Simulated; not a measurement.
# Nb(100) / 4 layers CaO / Nb(100) under bias, part 2 of 2

How does Nb(100) / 4 layers CaO / Nb(100) conduct as the bias rises, and where does the voltage fall?

unnamed code; plane-wave DFT, PBE+D3(BJ), PAW files; relaxation of a short slab with its lowest layers held; PAW set soft_1 (the session's first sound run).

So far. Step 2 (Relaxing the junction's middle): The largest force component on a free atom ends at 0.030 eV/Å, under the tolerance of 0.03, after 8 steps.

## Step 3: Under bias

Bulk layers are now laid under and over the relaxed middle, so that the leads repeat exactly. The density is solved on a 6×6 mesh with one point along the slab's normal, since vacuum closes the cell; the transmission takes a finer 16×16 mesh, because tunnelling weighs small parts of the zone. The current is taken at 300 K, and the energy step of 0.036 eV resolves that Fermi function; the density is filled with the wider smearing of 0.1 eV, which the coarser mesh needs. The outer part of each lead acts as a reservoir.

This step: plane-wave DFT, PBE, PAW files; density and current solved under bias between two reservoirs (Landauer), middle relaxed in a short slab, bulk layers laid on; PAW set soft_1.

System of this step: Nb(100) / 4 layers CaO / Nb(100). The cell holds 37 atoms: 29 Nb, 4 O and 4 Ca. Its edges and angles: a = 3.306 Å, b = 3.306 Å, c = 69.987 Å, α = 90.0°, β = 90.0°, γ = 90.0°. It derives from CaO and Nb. Regions: left lead, 15 atoms (15 Nb); barrier, 8 atoms (4 O and 4 Ca); right lead, 14 atoms (14 Nb). Vacuum lies along c.

Input file input.yaml:

```yaml
crystal:
  lattice:
    - [3.3063, 0.0, 0.0]
    - [0.0, 3.3063, 0.0]
    - [0.0, 0.0, 69.986881348]
  atoms:
    - { symbol: Nb, position: [0.0, 0.0, 0.1000187444] }
    - { symbol: Nb, position: [0.5, 0.5, 0.1236395998] }
    - { symbol: Nb, position: [0.0, 0.0, 0.1472604551] }
    - { symbol: Nb, position: [0.5, 0.5, 0.1708813105] }
    - { symbol: Nb, position: [0.0, 0.0, 0.1945021658] }
    - { symbol: Nb, position: [0.5, 0.5, 0.2181230211] }
    - { symbol: Nb, position: [0.0, 0.0, 0.2417438765] }
    - { symbol: Nb, position: [0.5, 0.5, 0.2653647318] }
    - { symbol: Nb, position: [0.0, 0.0, 0.2889855872] }
    - { symbol: Nb, position: [0.5, 0.5, 0.3126064425] }
    - { symbol: Nb, position: [0.0, 0.0, 0.3362272978] }
    - { symbol: Nb, position: [0.5, 0.5, 0.3598481532] }
    - { symbol: Nb, position: [0.0, 0.0, 0.3834690085] }
    - { symbol: Nb, position: [0.5, 0.5, 0.4066206855] }
    - { symbol: Nb, position: [0.0, 0.0, 0.4282702136] }
    - { symbol: O, position: [0.0, 0.0, 0.4599413389] }
    - { symbol: Ca, position: [0.5, 0.5, 0.45999171] }
    - { symbol: O, position: [0.5, 0.5, 0.4945792713] }
    - { symbol: Ca, position: [0.0, 0.0, 0.4945333305] }
    - { symbol: O, position: [0.0, 0.0, 0.5289818242] }
    - { symbol: Ca, position: [0.5, 0.5, 0.5289777793] }
    - { symbol: O, position: [0.5, 0.5, 0.5636381853] }
    - { symbol: Ca, position: [0.0, 0.0, 0.5635231897] }
    - { symbol: Nb, position: [0.5, 0.5, 0.5952090783] }
    - { symbol: Nb, position: [0.0, 0.0, 0.6165309915] }
    - { symbol: Nb, position: [0.5, 0.5, 0.6401518468] }
    - { symbol: Nb, position: [0.0, 0.0, 0.6637727022] }
    - { symbol: Nb, position: [0.5, 0.5, 0.6873935575] }
    - { symbol: Nb, position: [0.0, 0.0, 0.7110144128] }
    - { symbol: Nb, position: [0.5, 0.5, 0.7346352682] }
    - { symbol: Nb, position: [0.0, 0.0, 0.7582561235] }
    - { symbol: Nb, position: [0.5, 0.5, 0.7818769789] }
    - { symbol: Nb, position: [0.0, 0.0, 0.8054978342] }
    - { symbol: Nb, position: [0.5, 0.5, 0.8291186895] }
    - { symbol: Nb, position: [0.0, 0.0, 0.8527395449] }
    - { symbol: Nb, position: [0.5, 0.5, 0.8763604002] }
    - { symbol: Nb, position: [0.0, 0.0, 0.8999812556] }
kpoints:
  mp_grid: { grid: [6, 6, 1] }
hamiltonian:
  xc: pbe
  pseudopotentials: { kind: paw, paw: { folder: soft_1 } }
scf:
  occupations: { method: fermi_dirac, width: 0.1 }
  max_iter: 80
output:
  current_voltage:
    leads: [[5, 7], [30, 32]]
    bias: [0.25, 0.5, 1.0]
    kmesh: [16, 16]
    de: 0.036
    electrode_ends: [14, 23]
  write_potential: true
  write_density: true
  volumetric_format: npy
  elf: true
```

The run is started by

```
> dft run input.yaml --threads 4 --pin off --max-ram 15360MiB --backend cpu --events-out ev --progress --plain --runs-dir out
```

Numbers of over 12 decimals in the logs are rounded to 6 here.

The log of the run:

```text
[...]
Crystal: 37 atoms, lattice volume = 765.070 Å³
Basis set: ecut = 420 eV, 15097 PW (Γ)
Bands: 265, of which v1, the nominal top of the filled ones, is band 221 counted from 1 (220 counted from 0)
Symmetry: 8 space group operations
[...]
k-points: 10 of 36
[...]
SCF iter   1: F=—  HF=-141590.217012 eV  |F-HF|=—  |Δ(HF+E_count)|=         —  Δρ=9.05e-2  dr2=9.91e2  ethr=3.10e-3  ⟨swp⟩=14.3  Hψ=15951  notcnv=0  defer=2
[...]
SCF iter  15: F=-141563.038327 eV  HF=-141563.038327 eV  |F-HF|=5.49e-8  |Δ(HF+E_count)|=   7.71e-9  Δρ=2.15e-6  dr2=7.19e-8  ethr=2.27e-11  ⟨swp⟩=18.9  Hψ=10092  notcnv=0
SCF 1 converged in 15 iterations: F = -141563.038327 eV  dr2 = 7.19e-8
[...]
bias +0 V, iteration  1: dr2 2.70e-1 eV, mean Fermi level 13.2048 eV
bias +0 V, iteration  2: dr2 3.10e-3 eV, mean Fermi level 13.2034 eV
bias +0 V, iteration  3: dr2 4.64e-4 eV, mean Fermi level 13.2043 eV
bias +0 V, iteration  4: dr2 1.13e-4 eV, mean Fermi level 13.2043 eV
bias +0 V, iteration  5: dr2 6.80e-6 eV, mean Fermi level 13.2043 eV
bias +0 V, iteration  6: dr2 1.40e-6 eV, mean Fermi level 13.2044 eV
bias +0 V, iteration  7: dr2 1.73e-7 eV, mean Fermi level 13.2044 eV
bias +0 V, iteration  8: dr2 5.48e-9 eV, mean Fermi level 13.2045 eV
bias +0.25 V, iteration  1: dr2 4.27e2 eV, mean Fermi level 13.2019 eV
bias +0.25 V, iteration  2: dr2 5.62e1 eV, mean Fermi level 13.1985 eV
bias +0.25 V, iteration  3: dr2 1.02e0 eV, mean Fermi level 13.2029 eV
bias +0.25 V, iteration  4: dr2 3.37e-3 eV, mean Fermi level 13.2026 eV
bias +0.25 V, iteration  5: dr2 3.19e-4 eV, mean Fermi level 13.2026 eV
bias +0.25 V, iteration  6: dr2 5.44e-5 eV, mean Fermi level 13.2026 eV
bias +0.25 V, iteration  7: dr2 1.14e-5 eV, mean Fermi level 13.2026 eV
bias +0.25 V, iteration  8: dr2 1.20e-6 eV, mean Fermi level 13.2026 eV
bias +0.25 V, iteration  9: dr2 2.67e-7 eV, mean Fermi level 13.2026 eV
bias +0.25 V, iteration 10: dr2 1.67e-7 eV, mean Fermi level 13.2026 eV
bias +0.25 V, iteration 11: dr2 4.35e-8 eV, mean Fermi level 13.2026 eV
bias +0.5 V, iteration  1: dr2 9.86e-3 eV, mean Fermi level 13.2006 eV
bias +0.5 V, iteration  2: dr2 1.33e-3 eV, mean Fermi level 13.1996 eV
bias +0.5 V, iteration  3: dr2 4.64e-4 eV, mean Fermi level 13.1992 eV
bias +0.5 V, iteration  4: dr2 4.84e-5 eV, mean Fermi level 13.1989 eV
bias +0.5 V, iteration  5: dr2 6.63e-6 eV, mean Fermi level 13.1988 eV
bias +0.5 V, iteration  6: dr2 4.49e-7 eV, mean Fermi level 13.1988 eV
bias +0.5 V, iteration  7: dr2 7.89e-8 eV, mean Fermi level 13.1988 eV
bias +1 V, iteration  1: dr2 9.11e-2 eV, mean Fermi level 13.1921 eV
bias +1 V, iteration  2: dr2 1.12e-2 eV, mean Fermi level 13.1890 eV
bias +1 V, iteration  3: dr2 3.94e-4 eV, mean Fermi level 13.1875 eV
bias +1 V, iteration  4: dr2 1.88e-4 eV, mean Fermi level 13.1868 eV
bias +1 V, iteration  5: dr2 5.76e-5 eV, mean Fermi level 13.1868 eV
bias +1 V, iteration  6: dr2 3.91e-6 eV, mean Fermi level 13.1868 eV
bias +1 V, iteration  7: dr2 1.85e-6 eV, mean Fermi level 13.1867 eV
bias +1 V, iteration  8: dr2 2.55e-7 eV, mean Fermi level 13.1867 eV
bias +1 V, iteration  9: dr2 2.04e-8 eV, mean Fermi level 13.1867 eV
transmission: 250 of 2430 steps passed
transmission: 486 of 2430 steps passed
[...]
transmission: 2430 of 2430 steps passed
[...]
SCF converged after 15 iterations
Free energy (F): -141563.038327 eV
[...]
Internal energy: -141561.730753 eV  (E = F + TS)
E sigma→0 (E₀):  -141562.384540 eV
Entropy (-TS):   -1.307575 eV (-35.340 meV/atom)
Fermi energy:    13.199443 eV
[...]
--- Band table (eV; the first three rows and the last of 10) ---
  k-point 0: bands = [... 217 lower, 13.5453, 13.5765, 13.5765, 13.5863, 13.5942, 13.6376, 13.6376, 13.7085, ... 40 higher]
  k-point 1: bands = [... 217 lower, 13.3012, 13.3197, 13.3272, 13.4299, 13.4368, 13.5038, 13.6376, 13.6504, ... 40 higher]
  k-point 2: bands = [... 217 lower, 13.3731, 13.3811, 13.4255, 13.4323, 13.4560, 13.5241, 13.5334, 13.5479, ... 40 higher]
  k-point 9: bands = [... 217 lower, 13.2848, 13.2848, 13.6258, 13.6258, 13.7822, 13.7822, 14.0853, 14.0853, ... 40 higher]
--- Current–voltage curve ---
  leads      : [5, 7] from 7.00 to 26.84 and [30, 32] from 43.15 to 62.99 Å, reservoirs outside 19.62 and 50.36
  electrodes : end at 29.97 and 41.66 Å
  density    : 422 bands, filled at a thermal energy of 1.000e-1 eV; current at 300 K
  bias (V)   current (A)   every other point   every other energy   edges, levels   drop (V)   electrons moved   misfit (meV)   iterations
        +0      0.0000e0            0.0000e0             0.0000e0        0.0000e0     +0.000            0.00e0           33.7   8
     +0.25     2.5930e-7           2.0113e-7            2.5971e-7       6.1152e-9     +0.249           2.89e-3           33.8   11
      +0.5     4.4506e-7           3.7419e-7            4.4521e-7      5.1727e-10     +0.498           5.95e-3           34.3   7
        +1     9.8410e-7           7.8805e-7            9.8403e-7       9.9719e-9     +0.995           1.16e-2           35.5   9
  At 0 V the conductance is 2.2629e-6 S, 2.0700e13 S/m².
```

Run time: 45 min. Hardware: 4 threads of Arm Neoverse V1, shared host; peak memory 7.7 GiB.

In the SCF lines HF is the Harris–Foulkes energy and dr2 the Hartree energy of the density residual, in eV; the loop may stop once dr2 is under the threshold and the program's other checks hold. Hψ counts applications of the Hamiltonian.

This run has no spin polarisation although its electron count is odd.

Numbers from this step:

- free energy: -141563.0383 eV
- energy at zero smearing: -141562.3845 eV
- Fermi energy: 13.20 eV
- conductance at 0 V: 2.07e13 S/m²
- conductance at 0 V per cell: 0.02921 G₀
- current at 0.25 V: 2.59e-7 A
- voltage drop at 0.25 V: 0.2487 V
- current at 0.5 V: 4.45e-7 A
- voltage drop at 0.5 V: 0.4977 V
- current at 1 V: 9.84e-7 A
- voltage drop at 1 V: 0.9950 V
- cell area: 10.93 Å²
- I/V at the lowest positive bias, per cell: 0.01339 G₀

Cell area 10.932 Å². Current through one cell, I against bias:

```
bias (V)  current through one cell, I (μA)
   0.000                                 0
   0.250                             0.259
   0.500                             0.445
   1.000                             0.984
```

Curves for up to five of the biases; the window between the two Fermi levels is ±V/2. Table of transmission per spin, zone mean by energy, zero at the mean Fermi level; read off at these points:

| energy (eV) | 0 V | 0.25 V | 0.5 V | 1 V |
| --- | --- | --- | --- | --- |
| -0.792 | - | - | - | 0.00141 |
| -0.720 | - | - | - | 0.00189 |
| -0.648 | - | - | - | 0.00145 |
| -0.612 | - | - | - | 0.00161 |
| -0.540 | - | - | 0.00171 | 0.00212 |
| -0.468 | - | - | 0.00273 | 0.00157 |
| -0.396 | - | 0.00326 | 0.00310 | 0.00205 |
| -0.360 | - | 0.00363 | 0.00316 | 0.0126 |
| -0.288 | 0.00439 | 0.00435 | 0.00407 | 0.00370 |
| -0.216 | 0.00520 | 0.00528 | 0.00731 | 0.00626 |
| -0.144 | 0.00638 | 0.00680 | 0.00920 | 0.00537 |
| -0.108 | 0.00712 | 0.0141 | 0.00992 | 0.00524 |
| -0.036 | 0.0160 | 0.0110 | 0.00974 | 0.00711 |
| 0.000 | 0.0226 | 0.0139 | 0.0105 | 0.00834 |
| 0.036 | 0.0377 | 0.0153 | 0.0116 | 0.00956 |
| 0.108 | 0.0636 | 0.0169 | 0.0126 | 0.0133 |
| 0.144 | 0.0834 | 0.0202 | 0.0142 | 0.0178 |
| 0.216 | 0.0407 | 0.0372 | 0.0181 | 0.0174 |
| 0.252 | 0.0604 | 0.0291 | 0.0205 | 0.0194 |
| 0.288 | 0.0514 | 0.0279 | 0.0229 | 0.0217 |
| 0.360 | - | 0.0330 | 0.0310 | 0.0243 |
| 0.396 | - | 0.0362 | 0.0341 | 0.0263 |
| 0.468 | - | - | 0.0429 | 0.0304 |
| 0.540 | - | - | 0.0532 | 0.0378 |
| 0.612 | - | - | - | 0.0471 |
| 0.648 | - | - | - | 0.0526 |
| 0.720 | - | - | - | 0.0385 |
| 0.792 | - | - | - | 0.0331 |

Open channels of the leads at 0 V, zone mean against energy, zero at the Fermi level:

| energy (eV) | channels left | channels right |
| --- | --- | --- |
| -0.288 | 3.29 | 3.29 |
| -0.252 | 3.21 | 3.21 |
| -0.216 | 3.28 | 3.31 |
| -0.180 | 3.00 | 3.00 |
| -0.144 | 3.06 | 3.06 |
| -0.108 | 3.01 | 2.98 |
| -0.072 | 2.82 | 2.82 |
| -0.036 | 2.65 | 2.65 |
| 0.000 | 2.57 | 2.57 |
| 0.036 | 2.51 | 2.51 |
| 0.072 | 2.48 | 2.48 |
| 0.108 | 2.36 | 2.36 |
| 0.144 | 2.23 | 2.23 |
| 0.180 | 2.18 | 2.18 |
| 0.216 | 2.09 | 2.09 |
| 0.252 | 2.01 | 2.01 |
| 0.288 | 1.87 | 1.87 |

The Hartree potential energy less that at 0 V, planar mean by z:

```
z (Å)  0.25 V (eV)  0.5 V (eV)  1 V (eV)
    0     -0.00285    -0.00546   -0.0144
    2       0.0511       0.102     0.200
    4        0.103       0.205     0.404
    6        0.126       0.250     0.493
    8        0.123       0.244     0.482
   10        0.123       0.244     0.482
   12        0.123       0.244     0.482
   14        0.123       0.244     0.481
   16        0.123       0.244     0.480
   18        0.122       0.242     0.478
   20        0.123       0.243     0.480
   22        0.122       0.243     0.480
   24        0.123       0.244     0.480
   26        0.123       0.243     0.479
   28        0.122       0.242     0.478
   30        0.124       0.249     0.491
   32        0.103       0.216     0.436
   34       0.0375      0.0939     0.226
   36      -0.0229     -0.0284   0.00114
   38      -0.0741      -0.139    -0.219
   40       -0.116      -0.237    -0.444
   42       -0.126      -0.256    -0.517
   44       -0.126      -0.254    -0.509
   46       -0.126      -0.255    -0.515
   48       -0.127      -0.255    -0.517
   50       -0.126      -0.254    -0.515
   52       -0.126      -0.255    -0.516
   54       -0.126      -0.254    -0.515
   56       -0.127      -0.256    -0.518
   58       -0.127      -0.256    -0.518
   60       -0.127      -0.255    -0.517
   62       -0.126      -0.255    -0.517
   64       -0.130      -0.262    -0.529
   66       -0.108      -0.216    -0.434
   68      -0.0564      -0.112    -0.227
```

Valence density in the ca plane at fractional y = 0.000, with atoms of Nb and O and Ca within 0.2 Å of it. It is the smooth field of the valence electrons, not physical close to the nuclei.

Values in e/Å³, 5 rows by 16 columns, each cell a mean:
```
1.5 1.0 3.4 0.4 2.9 0.9 1.7 2.8 0.2 0.3 3.1 2.0 0.2 1.9 3.1 0.3
0.2 0.1 0.3 0.1 0.3 0.1 0.2 0.3 0.1 0.2 0.5 0.4 0.2 0.4 0.5 0.2
0.1 0.1 0.1 0.0 0.1 0.1 0.1 0.1 0.1 0.2 0.2 0.2 0.2 0.2 0.2 0.2
0.4 0.2 0.8 0.1 0.6 0.3 0.4 0.7 0.1 0.2 1.0 0.6 0.2 0.6 1.0 0.2
2.2 1.4 4.5 0.5 4.2 1.3 2.3 3.8 0.2 0.3 3.7 2.5 0.2 2.4 3.8 0.3
```
Columns run along c (16.0 Å, from fractional 0.47 to 0.69 of the cell), rows up along a (3.3 Å). Atoms in or near the plane, at fractional coordinates: Ca at (0.49, 0.00), O at (0.53, 0.00), Ca at (0.56, 0.00), Nb at (0.62, 0.00), Nb at (0.66, 0.00).

Electrostatic potential energy in the ca plane at fractional y = 0.000, with atoms of Nb and O and Ca within 0.2 Å of it. With pseudopotentials it is smooth inside the atoms' cores, unlike the true potential.

Ten even steps from '0' (-55 eV) to '9' (15 eV), each cell a mean:
```
27999730026998510037963479861026897436997301
58999863358999753368997899985458999779998645
89999987789999987789999999998889999999999888
99999999999999999999999999999999999999999999
99999999999999999999999999999999999999999999
99999999899999998999999999999999999999999999
79999975578999865679999999987678999999998767
47999841137999620148975589973137998557997422
26999720016998500037852369850015896335996200
```
Columns run along c (16.0 Å, from fractional 0.35 to 0.57 of the cell; values clipped at the 3rd and 97th percentile), rows up along a (3.3 Å). Atoms in or near the plane, at fractional coordinates: Nb at (0.38, 0.00), Nb at (0.43, 0.00), O at (0.46, 0.00), Ca at (0.49, 0.00), O at (0.53, 0.00), Ca at (0.56, 0.00).

ELF in the ca plane at fractional y = 0.000, with atoms of Nb and O and Ca within 0.2 Å of it. It is the smooth field of the valence electrons, not physical close to the nuclei.

Ten even steps from '0' (0.03) to '9' (0.84), each cell a mean:
```
83242386684242585772597894189998159779716999
52353257762353367741489983048984048999503899
23455322223555323311246641002320025665200132
35545542234445543322101100000000001111000000
45444553345445554332100000000000000000000000
24555422123555432211123320000000012343100000
32454235532464245531378873026762037887401576
73243278873342487862599994179996059999615999
84132384374231582572694695199998169659717999
```
Columns run along c (16.0 Å, from fractional 0.35 to 0.57 of the cell), rows up along a (3.3 Å). Atoms in or near the plane, at fractional coordinates: Nb at (0.38, 0.00), Nb at (0.43, 0.00), O at (0.46, 0.00), Ca at (0.49, 0.00), O at (0.53, 0.00), Ca at (0.56, 0.00).

The biased cycles converged, and the potential of a lead differs from one period to the next by at most 36 meV, within some hundredths of an eV as wanted.

By hand: at 1 V the transmission averages 0.0124 per spin between −V/2 and V/2, so I ≈ G0 T V = 7.748×10⁻⁵ S × 0.0124 × 1 V = 9.6e-7 A, against 9.8e-7 A from the program's sum.

## Step 4: Differences of the sweep

This step: plane-wave DFT, PBE, PAW files; density and current solved under bias between two reservoirs (Landauer), differences of the sweep; PAW set soft_1.

Table of dI/dV by differences by bias:

```csv
bias (V),dI/dV by differences (G0 a cell)
0.125,0.0134
0.375,0.00959
0.750,0.0139
```

## Step 5: What came out

- conductance at 0 V: 2.1e13 S/m²
- current density at 0.25 V: 2.37e12 A/m²
- current density at 0.5 V: 4.07e12 A/m²
- current density at 1 V: 9.00e12 A/m²
- voltage drop at 1 V: 0.995 V

In words: The junction passes 9.0e12 A/m² at 1 V and has a conductance of 2.1e13 S/m² at 0 V. With 0.029 G0 per surface cell the junction is in the tunnelling regime. 99.5 % of the bias falls between the cuts in the two leads at 1 V, the rest at the reservoirs. I/V changes by a factor of 0.95 from 0.25 to 1 V: the curve is uneven, with I/V off by more between them. The conductance at 0 V is 2.2 times I/V at 0.25 V: the 0 V transmission averaged over ±0.125 eV is 0.028; the step from there to 0.013 is the change of the transmission under bias. Inside the window of the last bias the transmission varies by a factor of 19, so the current hangs on where the levels lie against the Fermi energies. On every other k-point the current differs by up to 22 % (at 0.25 V), so the mesh isn't converged. A semilocal functional makes the barrier's gap too small, which is expected to leave the current too high. The CaO is strained by -2.8 % in plane.

[Logs are printed without paths, hosts, clocks, repeated set-up lines and the standing remarks that a program may print on its own settings, such as how far it seeks lower states.]

[Hosts, paths, dates, database ids (printed as entryN), source tags and the programs' standing remarks are cut or masked in the printed files.]
